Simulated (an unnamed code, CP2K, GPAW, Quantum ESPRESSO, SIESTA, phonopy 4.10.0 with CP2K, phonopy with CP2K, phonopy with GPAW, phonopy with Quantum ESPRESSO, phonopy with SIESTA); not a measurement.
# ScB (Pm-3m): phonons from several programs, part 3 of 3

Aim: the phonons of ScB (Pm-3m) from the forces of several programs and bases.

Quantum ESPRESSO 7.5; DFT LDA, scalar-relativistic, plane waves, JTH PAW pseudopotentials (first level; the others are named where they enter).

So far, highest frequency (cm⁻¹): step 5 (force constants by phonopy, Quantum ESPRESSO LDA (own cell)) 532; step 8 (force constants by phonopy, GPAW LDA (own cell)) 532; step 11 (from forces to phonons, SIESTA LDA DZ) 564.

The structure was built from a prototype and need not be the compound's stable phase.

### 14. From forces to phonons, CP2K LDA SZV-MOLOPT-SR-GTH

Level of this step: DFT LDA, Gaussian and plane waves, SZV-MOLOPT-SR-GTH basis, GTH pseudopotentials (phonopy 4.10.0 with CP2K).

Input file phonons.py:

```python
import numpy as np
import phonopy

ph = phonopy.load('phonopy_disp.yaml', produce_fc=False, is_nac=False)
f = np.load('forces.npy')
ph.forces = f - f.mean(axis=1, keepdims=True)
ph.produce_force_constants()
ph.symmetrize_force_constants()
ph.run_mesh([2, 2, 2], is_gamma_center=True)
for q, w, x in zip(ph.mesh.qpoints, ph.mesh.weights, ph.mesh.frequencies):
    print('q', np.round(q, 4), 'weight', w, 'THz', np.round(x, 3))
ph.run_mesh([15, 15, 15], is_gamma_center=True)
ph.run_thermal_properties(temperatures=[100, 300], cutoff_frequency=0.05)
for t, F, S, C in zip(*ph.thermal_properties.thermal_properties):
    print(f'T {t:.0f} K  F {F:.3f} kJ/mol  S {S:.3f} J/K/mol  Cv {C:.3f} J/K/mol')
```

Started as:

```console
$ python phonons.py
```

What it wrote:

```text
q [0. 0. 0.] weight 1 THz [-0.     0.     0.     5.679  5.679  5.679]
q [-0.5  0.   0. ] weight 3 THz [-4.312  1.291  1.291  4.785  5.882  5.882]
q [-0.5 -0.5  0. ] weight 3 THz [-4.217 -4.217 -2.437  8.762 14.661 14.661]
q [-0.5 -0.5 -0.5] weight 1 THz [-11.006 -11.006 -11.006   7.82    7.82    7.82 ]
T 100 K  F 5.174 kJ/mol  S 11.133 J/K/mol  Cv 13.777 J/K/mol
T 300 K  F 0.389 kJ/mol  S 35.001 J/K/mol  Cv 27.906 J/K/mol
```

Worked out from the results:

* share of modes beyond 3i cm⁻¹ on the dense interpolated mesh: 0.3666
* lowest frequency on the path: -367.1 cm⁻¹
* highest optical zone-centre mode (no LO-TO term): 189.4 cm⁻¹
* lowest optical zone-centre mode: 189.4 cm⁻¹
* lowest mode on the q mesh (acoustic ones at the zone centre apart): -367.1 cm⁻¹

No LO-TO term; unit eigenvectors of the mass-weighted matrix. The modes at Γ (shares of kinetic energy by element, %):

| mode | frequency (cm⁻¹) | symmetry | Sc % | B % |
| --- | --- | --- | --- | --- |
| 1 | 0.0 | T1u | 81 | 19 |
| 2 | 0.0 | T1u | 81 | 19 |
| 3 | 0.0 | T1u | 81 | 19 |
| 4 | 189.4 | T1u | 19 | 81 |
| 5 | 189.4 | T1u | 19 | 81 |
| 6 | 189.4 | T1u | 19 | 81 |

Frequencies (cm⁻¹) at each irreducible wavevector; negative means imaginary. Frequencies by wavevector:

| q (fractions) | star | mode 1 | mode 2 | mode 3 | mode 4 | mode 5 | mode 6 |
| --- | --- | --- | --- | --- | --- | --- | --- |
| 0 0 0 | 1 | 0 | 0 | 0 | 189.4 | 189.4 | 189.4 |
| -0.5 0 0 | 3 | -143.8 | 43.07 | 43.07 | 159.6 | 196.2 | 196.2 |
| -0.5 -0.5 0 | 3 | -140.7 | -140.7 | -81.31 | 292.3 | 489 | 489 |
| -0.5 -0.5 -0.5 | 1 | -367.1 | -367.1 | -367.1 | 260.8 | 260.8 | 260.8 |

The thermal lines of the log leave the imaginary modes out and are not taken as results.

The highest mode goes from 532 cm⁻¹ in the first level to 489 cm⁻¹ in the same cell. An imaginary mode of 367i cm⁻¹ appears.

### 15. The two compared: Quantum ESPRESSO LDA JTH PAW 40 (own cell) and CP2K LDA SZV-MOLOPT-SR-GTH 800

Modes are paired by rank here, not by symmetry.

Numbers from this step:

```
root-mean-square difference             : 318.4 cm⁻¹
largest difference                      : 679.3 cm⁻¹
root-mean-square difference on the path : 276.4 cm⁻¹
largest difference on the path          : 679.3 cm⁻¹
```

The 12 of 21 modes that differ most. Frequencies side by side:

| q (reciprocal lattice) | mode | Quantum ESPRESSO LDA JTH PAW 40 (own cell) (cm⁻¹) | CP2K LDA SZV-MOLOPT-SR-GTH 800 (cm⁻¹) |
| --- | --- | --- | --- |
| -0.5 0 0 | 1 | 176.2 | -143.8 |
| -0.5 0 0 | 3 | 345.5 | 43.07 |
| -0.5 0 0 | 6 | 454.4 | 196.2 |
| -0.5 -0.5 0 | 1 | 87.54 | -140.7 |
| -0.5 -0.5 0 | 2 | 119.3 | -140.7 |
| -0.5 -0.5 0 | 3 | 119.3 | -81.31 |
| -0.5 -0.5 -0.5 | 1 | 312.2 | -367.1 |
| -0.5 -0.5 -0.5 | 2 | 312.2 | -367.1 |
| -0.5 -0.5 -0.5 | 3 | 312.2 | -367.1 |
| -0.5 -0.5 -0.5 | 4 | 480.2 | 260.8 |
| -0.5 -0.5 -0.5 | 5 | 480.2 | 260.8 |
| -0.5 -0.5 -0.5 | 6 | 480.2 | 260.8 |

Lines: Quantum ESPRESSO LDA JTH PAW 40 (own cell). Phonon branches along the path, in cm⁻¹:

```csv
point,branch 1,branch 2,branch 3,branch 4,branch 5,branch 6
Γ,0,0,0,361,361,361
halfway,122,122,242,357,357,412
X,176,176,346,351,351,454
halfway,139,149,206,372,477,495
M,88,119,119,392,532,532
halfway,120,133,236,364,413,461
Γ,0,0,0,361,361,361
halfway,168,186,186,443,443,450
R,312,312,312,480,480,480
halfway,132,211,244,419,486,498
X,176,176,346,351,351,454
R,312,312,312,480,480,480
halfway,226,226,229,438,512,512
M,88,119,119,392,532,532
```

The same for CP2K LDA SZV-MOLOPT-SR-GTH 800:

```
point  branch 1  branch 2  branch 3  branch 4  branch 5  branch 6
    Γ         0         0         0       189       189       189
    X      -144        43        43       160       196       196
    M      -141      -141       -81       292       489       489
    Γ         0         0         0       189       189       189
    R      -367      -367      -367       261       261       261
    X      -144        43        43       160       196       196
    R      -367      -367      -367       261       261       261
    M      -141      -141       -81       292       489       489
```

The first set of phonon branches as a text plot (rows in cm⁻¹):

```
    513 |           ********               **    ****       *****
    475 |        ****      **            ********* ****** **
    438 |    ****           **         ***        **     *  **
    401 |  **    **  *****   ***     ***            ****      ***
    363 |************     *************                ***
    326 |     **                               *        * *
    288 |    *   **                         *** ***    *   *
    251 |   *                *            ***    ****       *
    213 |          *       ** *      **  * *      *****      *
    176 |  *  ***** **    *    *       ****        *   ***    *
    138 |   **     **** ******  *   * *             *  *       **
    101 | **         ******  ***     *               **        **
     64 |                      *** **
     26 |**                      * *
    -11 |                         *
    -49 |
    -86 |
   -124 |
   -161 |
   -199 |
   -236 |
   -273 |
   -311 |
   -348 |
         Γ      X      M          Γ            R         R      M
```

Differences on the mesh leave out the acoustic modes at Γ and count each listed wavevector once.

The largest difference on the solved modes is 679.3 cm⁻¹, 128 % of the first level's highest frequency, between 312 and 367i cm⁻¹ as paired by rank.

### 16. All levels side by side

Results are set side by side.

No LO-TO term in any row. Ladder, by row:

| level | volume (Å³/atom) | highest (cm⁻¹) | mean of the real modes (cm⁻¹) | deepest imaginary point, path included (cm⁻¹; 0: none) | zero-point energy (eV/cell) | supercell |
| --- | --- | --- | --- | --- | --- | --- |
| Quantum ESPRESSO LDA JTH PAW 40 (own cell) | 12.25 | 531.6 | 309.2 | 0 | 0.115 | 2x2x2 |
| GPAW LDA 650 (own cell) | 12.22 | 531.8 | 309.5 | 0 | 0.1151 | 2x2x2 |
| SIESTA LDA DZ | 12.25 | 563.7 | 318 | 0 | 0.1183 | 2x2x2 |
| CP2K LDA SZV-MOLOPT-SR-GTH 800 | 12.25 | 489 | 249 | -367.1 | – | 2x2x2 |

The highest mode spans 489.0 to 563.7 cm⁻¹ over the rows.

### 17. Summary of results

```yaml
space_group_after_relaxation: Pm-3m
highest_optical_zone_centre_mode_no_lo_to_term_first_level: 361.3 cm⁻¹
lowest_mode_on_the_q_mesh_acoustic_ones_at_the_zone_centre_apart_first_level: 87.5 cm⁻¹
highest_frequency_quantum_espresso_lda_jth_paw_40_own_cell: 531.6 cm⁻¹
highest_frequency_gpaw_lda_650_own_cell: 531.8 cm⁻¹
highest_frequency_siesta_lda_dz: 563.7 cm⁻¹
highest_frequency_cp2k_lda_szv_molopt_sr_gth_800: 489 cm⁻¹
```

In words: In the first level's cell, SIESTA LDA DZ misses Quantum ESPRESSO LDA JTH PAW 40 by 3.2 %, and CP2K LDA SZV-MOLOPT-SR-GTH 800, the farthest, misses it by 60 % of its highest frequency (root mean square). Each in its own relaxed cell, GPAW LDA 650 misses Quantum ESPRESSO LDA JTH PAW 40 by 0.085 % of its highest frequency (root mean square). With Quantum ESPRESSO LDA, ScB is stable on the wavevectors solved, and its spectrum reaches 532 cm⁻¹. Of the further levels GPAW LDA 650 (own cell) and SIESTA LDA DZ stand closest, 3.1 % apart by the same measure. Imaginary modes count as negative numbers here; near zero a small change of the force constants moves a frequency far, so these shares overstate differences in soft modes and another measure could rank the levels otherwise. The levels ran on unlike k meshes (2×2×2 and 6×6×6), which enters the differences in a metal. Where modes are paired by rank, a crossing of modes can hide larger changes than these shares show. These are harmonic frequencies at zero temperature: anharmonic shifts and linewidths and thermal expansion are left out. In a metal the frequencies hang on the k mesh and the smearing, most of all near Kohn anomalies. The unnamed code's run uses PAW files made for PBE under another functional. The q mesh stands for a supercell only 5.8 Å across, so branches between the solved wavevectors are rough. The structure is a hypothetical one, built on a prototype. The electrons are smeared by 0.0999611 and 0.1 eV in the forces, which acts like an electron temperature; in a metal or semimetal, modes can move by several per cent with it and with the k mesh.

Wall times in the study that this comes from, which may hold more runs than are used here (LDA, ScB), on shared hosts:

| program | run | atoms | k-mesh | cutoff | basis | supercell | hardware | wall time |
| --- | --- | --- | --- | --- | --- | --- | --- | --- |
| unnamed code | SCF | 2 | 6×6×6 | 420 eV | – | – | 4 threads of AMD EPYC 9R45 (Zen 5) | 0.96 s |

[Host names and launcher messages were left out of these logs when they were recorded.]

[Logs are printed without paths, hosts, clocks, repeated set-up lines and the standing remarks that a program may print on its own settings, such as how far it seeks lower states.]

[Hosts, paths, dates, database ids (printed as entryN), source tags and the programs' standing remarks are cut or masked in the printed files.]
